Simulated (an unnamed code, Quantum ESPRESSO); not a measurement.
# 1T-NiTe2, 1 layer in a field-effect set-up, part 3 of 7

Aim: where the induced charge goes and how the bands change when 1T-NiTe2, 1 layer is doped by a gate.

Quantum ESPRESSO 7.5; plane-wave DFT, PBE, GBRV ultrasoft pseudopotentials; geometry by the unnamed code with PAW datasets.

So far. Step 3 (SCF with pw.x: neutral sheet, no gate): By band count these two levels touch or overlap: there is no gap, and they are no band edges. Step 3 (SCF with pw.x: neutral sheet, no gate): The run needed 23 iterations to bring the estimated error under 1e-07 Ry.

## Step 6: Band structure: neutral sheet, no gate

A bands run reads the converged density and follows the path given under K_POINTS.

Input file g0.bands.in:

```
&control
  prefix = 'g0.bands'
  outdir = './out'
  pseudo_dir = './pseudo'
  calculation = 'bands'
  tefield = .true.
  dipfield = .true.
/
&system
  ibrav = 0
  nat = 3
  ntyp = 2
  ecutwfc = 40
  ecutrho = 200
  occupations = 'smearing'
  smearing = 'fd'
  degauss = 0.004
  edir = 3
  emaxpos = 0.224696
  eopreg = 0.01
  eamp = 0.0
  nbnd = 21
/
&electrons
  conv_thr = 1e-07
  mixing_beta = 0.4
  electron_maxstep = 120
  mixing_mode = 'local-TF'
/
ATOMIC_SPECIES
  Te  127.6000  te_pbe_v1.uspp.F.UPF
  Ni  58.6934  ni_pbe_v1.4.uspp.F.UPF
CELL_PARAMETERS angstrom
  3.78741583233186 0.00000000000000 0.00000000000000
  -1.89370791616593 3.27999832549477 0.00000000000000
  0.00000000000000 0.00000000000000 24.50396166100000
ATOMIC_POSITIONS crystal
  Te  0.666666666667 0.333333333333 0.444446763712
  Ni  -0.000000000000 0.000000000000 0.499999998952
  Te  0.333333333333 0.666666666667 0.555553237336
K_POINTS crystal_b
4
  0.0000000000 0.0000000000 0.0000000000 14
  0.5000000000 0.0000000000 0.0000000000 14
  0.3333333333 0.3333333333 0.0000000000 14
  0.0000000000 0.0000000000 0.0000000000 1
```

Started as:

```console
cp -r out/g0.save out/g0.bands.save
cp out/g0.xml out/g0.bands.xml
OMP_NUM_THREADS=1 mpirun -n 4 pw.x -nk 4 -in g0.bands.in > g0.bands.out
```

Output:

```text
[banner, memory and clock lines left out]
Program PWSCF v.7.5 starts

          URL

     Presently no symmetry can be used with electric field

     Atomic positions and unit cell read from directory:
     ./out/g0.bands.save/

     G-vector sticks info

     bravais-lattice index     =            0
     lattice parameter (alat)  =       7.1572  a.u.
     unit-cell volume          =    2054.2321 (a.u.)^3
     number of atoms/cell      =            3
     number of atomic types    =            2
     number of electrons       =        30.00
     number of Kohn-Sham states=           21
     kinetic-energy cutoff     =      40.0000  Ry
     charge density cutoff     =     200.0000  Ry
     Exchange-correlation=  SLA  PW   PBX  PBC
                           (   1   4   3   4   0   0   0)

     celldm(1)=   7.157179  celldm(2)=   0.000000  celldm(3)=   0.000000
     celldm(4)=   0.000000  celldm(5)=   0.000000  celldm(6)=   0.000000

     crystal axes: (cart. coord. in units of alat)
               a(1) = (   1.000000   0.000000   0.000000 )
               a(2) = (  -0.500000   0.866025   0.000000 )
               a(3) = (   0.000000   0.000000   6.469837 )

     reciprocal axes: (cart. coord. in units 2 pi/alat)
               b(1) = (  1.000000  0.577350 -0.000000 )
               b(2) = (  0.000000  1.154701  0.000000 )
               b(3) = (  0.000000 -0.000000  0.154563 )

     PseudoPot. # 1 for Te read from file:
     ./pseudo/te_pbe_v1.uspp.F.UPF
     Pseudo is Ultrasoft + core correction, Zval =  6.0
     Generated by new atomic code, or converted to UPF format
     Using radial grid of  891 points,  5 beta functions with:
                l(1) =   0
                l(2) =   0
                l(3) =   1
                l(4) =   1
                l(5) =   2
     Q(r) pseudized with  6 coefficients,  rinner =    1.800   1.800   1.800
                                                       1.800   1.800

     PseudoPot. # 2 for Ni read from file:
     ./pseudo/ni_pbe_v1.4.uspp.F.UPF
     Pseudo is Ultrasoft + core correction, Zval = 18.0
     Generated by new atomic code, or converted to UPF format
     Using radial grid of  865 points,  6 beta functions with:
                l(1) =   0
                l(2) =   0
                l(3) =   1
                l(4) =   1
                l(5) =   2
                l(6) =   2
     Q(r) pseudized with 10 coefficients,  rinner =    0.980   0.980   0.980
                                                       0.980   0.980

     atomic species   valence    mass     pseudopotential
     Te                6.00   127.60000     Te( 1.00)
     Ni               18.00    58.69340     Ni( 1.00)

     No symmetry found

   Cartesian axes

     site n.     atom                  positions (alat units)
         1        Te     tau(   1) = (   0.5000000   0.2886751   2.8754979  )
         2        Ni     tau(   2) = (   0.0000000   0.0000000   3.2349183  )
         3        Te     tau(   3) = (  -0.0000000   0.5773503   3.5943387  )

     number of k points=    43  Fermi-Dirac smearing, width (Ry)=  0.0040
                       cart. coord. in units 2pi/alat
        k(    1) = (   0.0000000   0.0000000   0.0000000), wk =   0.0465116
        k(    2) = (   0.0357143   0.0206197   0.0000000), wk =   0.0465116
        k(    3) = (   0.0714286   0.0412393   0.0000000), wk =   0.0465116
        k(    4) = (   0.1071429   0.0618590   0.0000000), wk =   0.0465116
        k(    5) = (   0.1428571   0.0824786   0.0000000), wk =   0.0465116
        k(    6) = (   0.1785714   0.1030983   0.0000000), wk =   0.0465116
        k(    7) = (   0.2142857   0.1237179   0.0000000), wk =   0.0465116
        k(    8) = (   0.2500000   0.1443376   0.0000000), wk =   0.0465116
        k(    9) = (   0.2857143   0.1649572   0.0000000), wk =   0.0465116
        k(   10) = (   0.3214286   0.1855769   0.0000000), wk =   0.0465116
        k(   11) = (   0.3571429   0.2061965   0.0000000), wk =   0.0465116
        k(   12) = (   0.3928571   0.2268162   0.0000000), wk =   0.0465116
        k(   13) = (   0.4285714   0.2474358   0.0000000), wk =   0.0465116
        k(   14) = (   0.4642857   0.2680555   0.0000000), wk =   0.0465116
        k(   15) = (   0.5000000   0.2886751   0.0000000), wk =   0.0465116
        k(   16) = (   0.4880952   0.3092948   0.0000000), wk =   0.0465116
        k(   17) = (   0.4761905   0.3299144   0.0000000), wk =   0.0465116
        k(   18) = (   0.4642857   0.3505341   0.0000000), wk =   0.0465116
        k(   19) = (   0.4523810   0.3711537   0.0000000), wk =   0.0465116
        k(   20) = (   0.4404762   0.3917734   0.0000000), wk =   0.0465116
        k(   21) = (   0.4285714   0.4123930   0.0000000), wk =   0.0465116
        k(   22) = (   0.4166667   0.4330127   0.0000000), wk =   0.0465116
        k(   23) = (   0.4047619   0.4536324   0.0000000), wk =   0.0465116
        k(   24) = (   0.3928571   0.4742520   0.0000000), wk =   0.0465116
        k(   25) = (   0.3809524   0.4948717   0.0000000), wk =   0.0465116
        k(   26) = (   0.3690476   0.5154913   0.0000000), wk =   0.0465116
        k(   27) = (   0.3571429   0.5361110   0.0000000), wk =   0.0465116
        k(   28) = (   0.3452381   0.5567306   0.0000000), wk =   0.0465116
        k(   29) = (   0.3333333   0.5773503   0.0000000), wk =   0.0465116
        k(   30) = (   0.3095238   0.5361110   0.0000000), wk =   0.0465116
        k(   31) = (   0.2857143   0.4948717   0.0000000), wk =   0.0465116
        k(   32) = (   0.2619048   0.4536324   0.0000000), wk =   0.0465116
        k(   33) = (   0.2380952   0.4123930   0.0000000), wk =   0.0465116
        k(   34) = (   0.2142857   0.3711537   0.0000000), wk =   0.0465116
        k(   35) = (   0.1904762   0.3299144   0.0000000), wk =   0.0465116
        k(   36) = (   0.1666667   0.2886751   0.0000000), wk =   0.0465116
        k(   37) = (   0.1428571   0.2474358   0.0000000), wk =   0.0465116
        k(   38) = (   0.1190476   0.2061965   0.0000000), wk =   0.0465116
        k(   39) = (   0.0952381   0.1649572   0.0000000), wk =   0.0465116
        k(   40) = (   0.0714286   0.1237179   0.0000000), wk =   0.0465116
        k(   41) = (   0.0476190   0.0824786   0.0000000), wk =   0.0465116
        k(   42) = (   0.0238095   0.0412393   0.0000000), wk =   0.0465116
        k(   43) = (   0.0000000   0.0000000   0.0000000), wk =   0.0465116

     Dense  grid:    98003 G-vectors     FFT dimensions: (  36,  36, 216)

     Smooth grid:    70273 G-vectors     FFT dimensions: (  30,  30, 192)

     Check: negative core charge=   -0.000002

     The potential is recalculated from file :
     ./out/g0.bands.save/charge-density

[...]
-105.1348 -65.5382 -65.5374 -65.5347 -12.9477 -12.2289  -7.1508  -5.9111
    -4.6813  -4.5862  -3.7167  -3.5682  -3.4529  -3.1795  -3.0259  -0.6057
    -0.0357   1.7450   3.6809   3.8981   4.7670

          k = 0.4643 0.2681 0.0000 (  8782 PWs)   bands (ev):

  -105.1348 -65.5382 -65.5373 -65.5347 -12.7928 -12.2755  -7.2840  -5.9650
    -4.6790  -4.5486  -3.6130  -3.5064  -3.4558  -3.3426  -3.1824  -0.5833
    -0.0455   1.6892   3.7541   3.9560   4.5334

          k = 0.5000 0.2887 0.0000 (  8800 PWs)   bands (ev):

  -105.1348 -65.5383 -65.5374 -65.5347 -12.7268 -12.3042  -7.3295  -5.9835
    -4.6785  -4.5391  -3.4974  -3.4906  -3.4848  -3.3657  -3.3104  -0.5772
    -0.0488   1.6716   3.7442   4.1296   4.3067

          k = 0.4881 0.3093 0.0000 (  8786 PWs)   bands (ev):

  -105.1348 -65.5382 -65.5373 -65.5347 -12.7241 -12.3026  -7.3249  -5.9821
    -4.6780  -4.5443  -3.5986  -3.4950  -3.4753  -3.3016  -3.2993  -0.5768
    -0.0833   1.7053   3.7975   4.1386   4.3132

          k = 0.4762 0.3299 0.0000 (  8796 PWs)   bands (ev):

  -105.1348 -65.5383 -65.5374 -65.5347 -12.7159 -12.2982  -7.3110  -5.9778
    -4.6765  -4.5627  -3.7459  -3.5207  -3.4761  -3.2719  -3.2142  -0.5762
    -0.1798   1.8035   3.9500   4.1661   4.3334

          k = 0.4643 0.3505 0.0000 (  8802 PWs)   bands (ev):

  -105.1348 -65.5383 -65.5374 -65.5347 -12.7024 -12.2911  -7.2881  -5.9711
    -4.6734  -4.6023  -3.8983  -3.5543  -3.4798  -3.2367  -3.1422  -0.5773
    -0.3213   1.9578   4.1792   4.2140   4.3723

          k = 0.4524 0.3712 0.0000 (  8808 PWs)   bands (ev):

  -105.1348 -65.5382 -65.5374 -65.5347 -12.6838 -12.2818  -7.2564  -5.9625
    -4.6779  -4.6682  -4.0310  -3.5923  -3.4852  -3.1995  -3.0870  -0.5822
    -0.4873   2.1542   4.2855   4.3731   4.5211

          k = 0.4405 0.3918 0.0000 (  8792 PWs)   bands (ev):

  -105.1348 -65.5382 -65.5374 -65.5347 -12.6602 -12.2711  -7.2163  -5.9527
    -4.8017  -4.6598  -4.1240  -3.6341  -3.4923  -3.1638  -3.0460  -0.6589
    -0.5928   2.3745   4.3856   4.4429   4.8472

          k = 0.4286 0.4124 0.0000 (  8794 PWs)   bands (ev):

  -105.1348 -65.5382 -65.5375 -65.5347 -12.6321 -12.2597  -7.1686  -5.9429
    -4.9687  -4.6473  -4.1754  -3.6807  -3.5006  -3.1324  -3.0167  -0.8207
    -0.6103   2.5960   4.5103   4.5177   5.0712

          k = 0.4167 0.4330 0.0000 (  8784 PWs)   bands (ev):

  -105.1348 -65.5382 -65.5375 -65.5347 -12.5999 -12.2488  -7.1141  -5.9340
    -5.1593  -4.6295  -4.1979  -3.7331  -3.5102  -3.1073  -2.9967  -0.9603
    -0.6358   2.7939   4.5865   4.6591   4.9732

          k = 0.4048 0.4536 0.0000 (  8792 PWs)   bands (ev):

  -105.1348 -65.5381 -65.5376 -65.5347 -12.5640 -12.2396  -7.0545  -5.9274
    -5.3555  -4.6055  -4.2039  -3.7927  -3.5207  -3.0894  -2.9843  -1.0693
    -0.6699   2.9468   4.6715   4.6935   5.0837

          k = 0.3929 0.4743 0.0000 (  8799 PWs)   bands (ev):

  -105.1348 -65.5381 -65.5376 -65.5347 -12.5250 -12.2337  -6.9918  -5.9243
    -5.5432  -4.5745  -4.2008  -3.8601  -3.5320  -3.0784  -2.9783  -1.1426
    -0.7129   3.0439   4.6643   4.7640   5.3665

          k = 0.3810 0.4949 0.0000 (  8795 PWs)   bands (ev):

  -105.1348 -65.5381 -65.5377 -65.5347 -12.4837 -12.2327  -6.9296  -5.9259
    -5.7116  -4.5360  -4.1934  -3.9343  -3.5433  -3.0717  -2.9781  -1.1793
    -0.7646   3.0894   4.6638   4.8610   5.7188

          k = 0.3690 0.5155 0.0000 (  8795 PWs)   bands (ev):

  -105.1348 -65.5380 -65.5378 -65.5347 -12.4408 -12.2383  -6.8731  -5.9331
    -5.8499  -4.4904  -4.1849  -4.0126  -3.5539  -3.0665  -2.9832  -1.1819
    -0.8244   3.0986   4.7024   4.9561   6.1019

          k = 0.3571 0.5361 0.0000 (  8811 PWs)   bands (ev):

  -105.1348 -65.5380 -65.5378 -65.5347 -12.3971 -12.2523  -6.8292  -5.9478
    -5.9462  -4.4397  -4.1780  -4.0893  -3.5630  -3.0594  -2.9934  -1.1554
    -0.8912   3.0896   4.7742   5.0341   6.0764

          k = 0.3452 0.5567 0.0000 (  8805 PWs)   bands (ev):

  -105.1348 -65.5380 -65.5379 -65.5347 -12.3537 -12.2761  -6.8042  -5.9950
    -5.9661  -4.3911  -4.1749  -4.1531  -3.5692  -3.0474  -3.0087  -1.1053
    -0.9630   3.0774   4.8716   5.0606   5.8964

          k = 0.3333 0.5774 0.0000 (  8817 PWs)   bands (ev):

  -105.1348 -65.5379 -65.5379 -65.5347 -12.3128 -12.3100  -6.7976  -5.9919
    -5.9904  -4.3674  -4.1785  -4.1776  -3.5717  -3.0291  -3.0287  -1.0376
    -1.0374   3.0719   4.9879   4.9896   5.8325

          k = 0.3095 0.5361 0.0000 (  8809 PWs)   bands (ev):

  -105.1348 -65.5380 -65.5379 -65.5347 -12.4194 -12.2348  -6.7985  -6.0516
    -5.8673  -4.4272  -4.2103  -4.0696  -3.5604  -3.0824  -2.9660  -1.1827
    -0.8698   3.1004   4.6235   5.2665   5.9822

          k = 0.2857 0.4949 0.0000 (  8795 PWs)   bands (ev):

  -105.1348 -65.5380 -65.5377 -65.5347 -12.5779 -12.1757  -6.7481  -6.1096
    -5.6647  -4.4872  -4.2848  -3.8915  -3.5262  -3.1467  -2.8632  -1.3030
    -0.6909   3.1888   4.2196   5.5783   5.8190

          k = 0.2619 0.4536 0.0000 (  8815 PWs)   bands (ev):

  -105.1348 -65.5381 -65.5376 -65.5348 -12.7799 -12.1415  -6.6096  -6.1433
    -5.4413  -4.5030  -4.4009  -3.6990  -3.4795  -3.2024  -2.7160  -1.3785
    -0.5356   3.3239   3.8863   5.3043   5.7629

          k = 0.2381 0.4124 0.0000 (  8771 PWs)   bands (ev):

  -105.1348 -65.5380 -65.5375 -65.5347 -13.0127 -12.1364  -6.3842  -6.1347
    -5.2313  -4.5484  -4.4753  -3.5035  -3.4511  -3.2069  -2.5253  -1.3956
    -0.4348   3.4750   3.6550   4.8341   5.2973

          k = 0.2143 0.3712 0.0000 (  8743 PWs)   bands (ev):

  -105.1348 -65.5379 -65.5374 -65.5347 -13.2613 -12.1611  -6.0939  -6.0760
    -5.0595  -4.7056  -4.4114  -3.4608  -3.3038  -3.1330  -2.3026  -1.3455
    -0.4079   3.5250   3.5928   4.4208   4.8588

          k = 0.1905 0.3299 0.0000 (  8745 PWs)   bands (ev):

  -105.1348 -65.5378 -65.5374 -65.5348 -13.5119 -12.2118  -5.9692  -5.7920
    -4.9372  -4.8263  -4.3200  -3.4765  -3.0896  -3.0130  -2.0700  -1.2222
    -0.4513   3.4565   3.6080   4.0971   4.4724

          k = 0.1667 0.2887 0.0000 (  8751 PWs)   bands (ev):

  -105.1348 -65.5377 -65.5373 -65.5348 -13.7528 -12.2818  -5.8245  -5.6103
    -4.8498  -4.8037  -4.2112  -3.4763  -2.8739  -2.8460  -1.8602  -1.0262
    -0.5331   3.3808   3.4558   3.9063   4.1621

          k = 0.1429 0.2474 0.0000 (  8777 PWs)   bands (ev):

  -105.1348 -65.5376 -65.5373 -65.5348 -13.9751 -12.3626  -5.6560  -5.6382
    -4.8373  -4.5214  -4.0960  -3.4528  -2.7184  -2.5607  -1.7180  -0.7712
    -0.5986   3.2127   3.2577   3.7172   4.0174

          k = 0.1190 0.2062 0.0000 (  8749 PWs)   bands (ev):

  -105.1348 -65.5375 -65.5372 -65.5348 -14.1721 -12.4459  -5.7567  -5.4789
    -4.8429  -4.1876  -3.9855  -3.3976  -2.5219  -2.2312  -1.6819  -0.5916
    -0.4859   2.9740   3.1039   3.4863   4.0262

          k = 0.0952 0.1650 0.0000 (  8773 PWs)   bands (ev):

  -105.1348 -65.5374 -65.5372 -65.5349 -14.3387 -12.5240  -5.8850  -5.3074
    -4.8616  -3.9372  -3.8887  -3.3074  -2.2413  -1.9033  -1.7093  -0.5001
    -0.2094   2.7663   2.9511   3.2797   3.8735

          k = 0.0714 0.1237 0.0000 (  8779 PWs)   bands (ev):

  -105.1348 -65.5373 -65.5371 -65.5349 -14.4715 -12.5908  -5.9963  -5.1542
    -4.8844  -3.8104  -3.8032  -3.2102  -1.9023  -1.8611  -1.4590  -0.3424
     0.0181   2.5959   2.8182   3.1121   3.7166

          k = 0.0476 0.0825 0.0000 (  8783 PWs)   bands (ev):

  -105.1348 -65.5372 -65.5371 -65.5349 -14.5680 -12.6418  -6.0804  -5.0316
    -4.9049  -3.7532  -3.7416  -3.1405  -2.0082  -1.4397  -1.1696  -0.1230
     0.1645   2.4648   2.7125   2.9870   3.5293

          k = 0.0238 0.0412 0.0000 (  8763 PWs)   bands (ev):

  -105.1348 -65.5371 -65.5370 -65.5349 -14.6264 -12.6736  -6.1324  -4.9514
    -4.9185  -3.7186  -3.7145  -3.1027  -2.0873  -1.0877  -0.9970   0.1151
     0.2222   2.3784   2.6356   2.9080   3.2955

          k = 0.0000 0.0000 0.0000 (  8739 PWs)   bands (ev):

  -105.1348 -65.5370 -65.5370 -65.5349 -14.6460 -12.6844  -6.1500  -4.9233
    -4.9233  -3.7068  -3.7068  -3.0909  -2.1160  -0.9433  -0.9433   0.2284
     0.2284   2.3472   2.6021   2.8806   3.1787

     XML data file, pseudopotentials, collected wavefunctions

[key lines of the parts left out:]
Dipole field         -0.0000 Ry au,
```

Numbers from this step:

| Property | Result |
| --- | --- |
| valence top, on the run's zero | -0.9433 eV |
| conduction bottom, on the run's zero | -1.396 eV |

Band numbers count within the set of bands kept for display. The electronic bands at the labelled points (eV, zero at the Fermi level; # counts the bands kept):

| point | #6 | #7 | #8 | #9 | #10 | #11 | #12 | #13 |
| --- | --- | --- | --- | --- | --- | --- | --- | --- |
| Γ | -1.77 | -0.79 | 0.38 | 0.38 | 1.55 | 1.55 | 3.67 | 3.93 |
| halfway | -2.15 | -1.49 | -0.82 | -0.74 | 0.21 | 1.42 | 4.00 | 4.53 |
| M | -2.17 | -2.16 | -2.04 | -1.99 | 0.75 | 1.28 | 3.00 | 5.07 |
| halfway | -2.41 | -2.19 | -1.78 | -1.67 | 0.36 | 0.69 | 4.12 | 5.91 |
| K | -2.85 | -2.25 | -1.70 | -1.70 | 0.29 | 0.29 | 4.40 | 6.31 |
| halfway | -2.15 | -1.55 | -1.52 | -0.54 | 0.30 | 0.79 | 4.71 | 4.78 |
| Γ | -1.77 | -0.79 | 0.38 | 0.38 | 1.55 | 1.55 | 3.67 | 3.93 |

By band count these two levels touch or overlap: there is no gap, and they are no band edges.

(Part 3 of 7 ends here.)

[Logs are printed without paths, hosts, clocks, repeated set-up lines and the standing remarks that a program may print on its own settings, such as how far it seeks lower states.]

[Hosts, paths, dates, database ids (printed as entryN), source tags and the programs' standing remarks are cut or masked in the printed files.]

[Maps of the electrostatic potential energy from the unnamed code leave out the sawtooth potential of an applied field or a dipole correction, so their vacuum need not be flat; planar profiles and work functions include it.]
